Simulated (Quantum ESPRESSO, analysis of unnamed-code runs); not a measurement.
# Vibrations at H_N in GaN (F-43m) from displaced atoms (Quantum ESPRESSO), part 2 of 2

Aim: the highest vibrational modes at H_N in GaN (F-43m), charge +1, from forces under small displacements. Model: a cell of 54 host atoms with 1 N taken out and 1 H put in.

Quantum ESPRESSO 7.5; Quantum ESPRESSO plane-wave DFT, PBE, GBRV 1.5 PBE potentials; relaxation and finite-displacement force constants of a defect supercell.

So far: Set-up; Relaxation.

## (2) Relaxation (continued)

Level of this step: Quantum ESPRESSO plane-wave DFT, PBE, GBRV 1.5 PBE potentials; relaxation of all atoms of a defect supercell at fixed charge in a uniform background (Quantum ESPRESSO).

The steps of the relaxation:

| step | energy less that of the first step (eV) |
| --- | --- |
| 0 | 0.0000 |
| 1 | -0.8563 |
| 2 | -1.2470 |
| 3 | -1.3760 |
| 4 | -1.4261 |
| 5 | -1.4511 |
| 6 | -1.4546 |
| 7 | -1.4559 |
| 8 | -1.4565 |
| 9 | -1.4569 |
| 10 | -1.4572 |
| 11 | -1.4574 |
| 12 | -1.4576 |
| 13 | -1.4577 |

The atoms that moved most (Å):

| atom | dx | dy | dz | length |
| --- | --- | --- | --- | --- |
| Ga33 | 0.127 | -0.117 | 0.138 | 0.221 |
| Ga27 | -0.116 | -0.137 | -0.111 | 0.211 |
| Ga29 | 0.112 | 0.132 | -0.117 | 0.209 |
| Ga45 | -0.122 | 0.135 | 0.093 | 0.205 |
| Ga7 | 0.023 | 0.034 | 0.026 | 0.049 |
| Ga47 | -0.006 | 0.036 | -0.020 | 0.042 |
| Ga9 | -0.023 | 0.003 | 0.034 | 0.042 |
| Ga17 | 0.026 | -0.029 | -0.011 | 0.040 |

First to last step the energy falls by 1.458 eV; the largest move, 0.22 Å, is that of Ga33.

## (3) Displaced atoms

Forces at +u and −u give one row of force constants by a central difference; the threshold is tighter, since small differences of forces are read.

5 atoms, the light atom and those nearest to it (Ga27, H28, Ga29, Ga33 and Ga45) are moved by ±0.015 Å along x, y and z, one at a time: 30 runs. The first:

The input, pw.in:

```
&CONTROL
  calculation = 'scf'
  prefix = 'pwscf'
  outdir = './tmp'
  pseudo_dir = './pseudo'
  tprnfor = .true.
  disk_io = 'low'
/
&SYSTEM
  ibrav = 0
  A = 9.63996584
  nat = 54
  ntyp = 3
  ecutwfc = 45
  ecutrho = 360
  nbnd = 330
  occupations = 'smearing'
  smearing = 'fd'
  degauss = 0.00073499
  nspin = 2
  starting_magnetization(1) = 0.0263
  starting_magnetization(2) = 0.1
  starting_magnetization(3) = 0.5
  tot_magnetization = 1
  tot_charge = 1
  nosym = .true.
/
&ELECTRONS
  conv_thr = 1d-09
  electron_maxstep = 100
  mixing_beta = 0.3
  startingpot = 'file'
  startingwfc = 'file'
/
ATOMIC_SPECIES
Ga    69.7230 ga_pbe_v1.4.uspp.F.UPF
N     14.0070 n_pbe_v1.2.uspp.F.UPF
H      1.0080 h_pbe_v1.4.uspp.F.UPF
CELL_PARAMETERS alat
   0.0000000000    0.7071067810    0.7071067810
   0.7071067810    0.0000000000    0.7071067810
   0.7071067810    0.7071067810    0.0000000000
ATOMIC_POSITIONS alat
Ga    -0.0010455316   -0.0004942445   -0.0007298224
N      0.1170558848    0.1176565591    0.1174510560
[... 13 atom lines left out ...]
N      0.8239121992    0.3539191204    0.5881764266
[... 10 atom lines left out ...]
Ga     0.4605321819    0.4595341695    0.4592352322
H      0.5888440529    0.5893007515    0.5892842305
Ga     0.7184529322    0.7190490709    0.4592163520
[... 3 atom lines left out ...]
Ga     0.7182903736    0.4597968606    0.7188038545
[... 11 atom lines left out ...]
Ga     0.4589522105    0.7187365945    0.7187143028
[... 8 atom lines left out ...]
N      1.0598743770    1.0604686252    1.0604361706
K_POINTS gamma
```

Run with:

```bash
> OMP_NUM_THREADS=1 mpirun -n 4 pw.x -in pw.in > pw.out
```

The log of the run:

```text
[shortened: banners, details of potentials and solvers, and blank lines are left out]
[banner, memory and clock lines left out]
     gamma-point specific algorithms are used
     one sub-group per band group will be used
     bravais-lattice index     =            0
     lattice parameter (alat)  =      18.2169  a.u.
     unit-cell volume          =    4274.7241 (a.u.)^3
     number of atoms/cell      =           54
     number of atomic types    =            3
     number of electrons       =       643.00 (up: 322.00, down: 321.00)
     number of Kohn-Sham states=          330
     kinetic-energy cutoff     =      45.0000  Ry
     charge density cutoff     =     360.0000  Ry
     scf convergence threshold =      1.0E-09
     mixing beta               =       0.3000
     number of iterations used =            8  plain     mixing
     Exchange-correlation=  SLA  PW   PBX  PBC
                           (   1   4   3   4   0   0   0)
     crystal axes: (cart. coord. in units of alat)
[...]
total energy              =  -11741.08330200 Ry
     estimated scf accuracy    <       0.43758354 Ry
     total magnetization       =     1.00 Bohr mag/cell
[...]
iteration # 12     ecut=    45.00 Ry     beta= 0.30
[...]
k = 0.0000 0.0000 0.0000 ( 11038 PWs)   bands (ev):
   -83.1419 -83.1410 -83.1405 -83.1397 -82.9636 -82.9621 -82.9621 -82.9620
[...]
k = 0.0000 0.0000 0.0000 ( 11038 PWs)   bands (ev):
   -83.1406 -83.1397 -83.1392 -83.1383 -82.9630 -82.9615 -82.9615 -82.9614
[...]
the spin up/dw Fermi energies are    12.5469   11.7806 ev
!    total energy              =  -11741.01557812 Ry
     estimated scf accuracy    <          7.3E-10 Ry
[...]
total magnetization       =     1.00 Bohr mag/cell
     absolute magnetization    =     1.07 Bohr mag/cell
     convergence has been achieved in  12 iterations
     Forces acting on atoms (cartesian axes, Ry/au):
     atom    1 type  1   force =     0.00016081    0.00006902   -0.00002628
[...]
Total force =     0.012224     Total SCF correction =     0.000227
```

Force on H28 when it is itself moved (eV/Å):

| move | Fx | Fy | Fz |
| --- | --- | --- | --- |
| −x | 0.0152 | -0.0006 | -0.0006 |
| +x | -0.0207 | -0.0005 | -0.0006 |
| −y | -0.0028 | 0.0174 | -0.0006 |
| +y | -0.0027 | -0.0186 | -0.0006 |
| −z | -0.0027 | -0.0006 | 0.0173 |
| +z | -0.0027 | -0.0005 | -0.0185 |

## (4) The modes

The force constants among the moved atoms are symmetrised, corrected on the diagonal by the sum over all atoms, weighted by the masses and diagonalised.

Frequencies (cm⁻¹): 126, 127, 127, 206, 278, 278, 278, 286, 286, 287, 288, 288, 573, 573, 574.

The highest, neighbours within 1.3 cm⁻¹ together:

| mode (cm⁻¹) | modes | mostly on | share |
| --- | --- | --- | --- |
| 574 | 1 | H28 | 0.98 |
| 573 | 2 | H28 | 0.98 |
| 288 | 3 | 4 Ga atoms | 0.99 |
| 286 | 2 | 4 Ga atoms | 1.00 |
| 278 | 3 | 4 Ga atoms | 1.00 |
| 206 | 1 | 4 Ga atoms | 1.00 |

With one mass changed (modes that lie mostly on that atom and can be followed):

| atom | new mass (u) | mode (cm⁻¹) | with the new mass (cm⁻¹) | old over new |
| --- | --- | --- | --- | --- |
| H28 | 2.014 | 574 | 411 | 1.398 |
| H28 | 2.014 | 573 | 410 | 1.397 |
| H28 | 2.014 | 573 | 410 | 1.397 |

## (5) Summary of results

```json
{
 "atoms displaced": "5",
 "highest modes": "574, 573 (2 modes), 288 (3 modes), 286 (2 modes) cm⁻¹",
 "highest mode lies on": "H28, share 0.98"
}
```

The highest mode lies at 574 cm⁻¹, with a share of 0.98 on H28. In the relaxed cell the nearest neighbours of H28 are Ga33 at 2.16 Å, Ga45 at 2.16 Å and Ga29 at 2.17 Å. A mass of 2.01 u on H28 moves the 574 cm⁻¹ mode to 411 cm⁻¹, a ratio of 1.398 against 1.414 for the atom alone on a fixed wall. The host's spectrum isn't part of this session; modes inside it are discrete here only because the other atoms are held. Limits: harmonic modes at zero temperature, one cell at the zone centre, and PBE's own bond lengths, which move frequencies by a few per cent; hydrogen in a bridge or a short hydrogen bond is strongly anharmonic, and modes on the outer displaced atoms depend on the cut.

[Logs are printed without paths, hosts, clocks, repeated set-up lines and the standing remarks that a program may print on its own settings, such as how far it seeks lower states.]

[Hosts, paths, dates, database ids (printed as entryN), source tags and the programs' standing remarks are cut or masked in the printed files.]
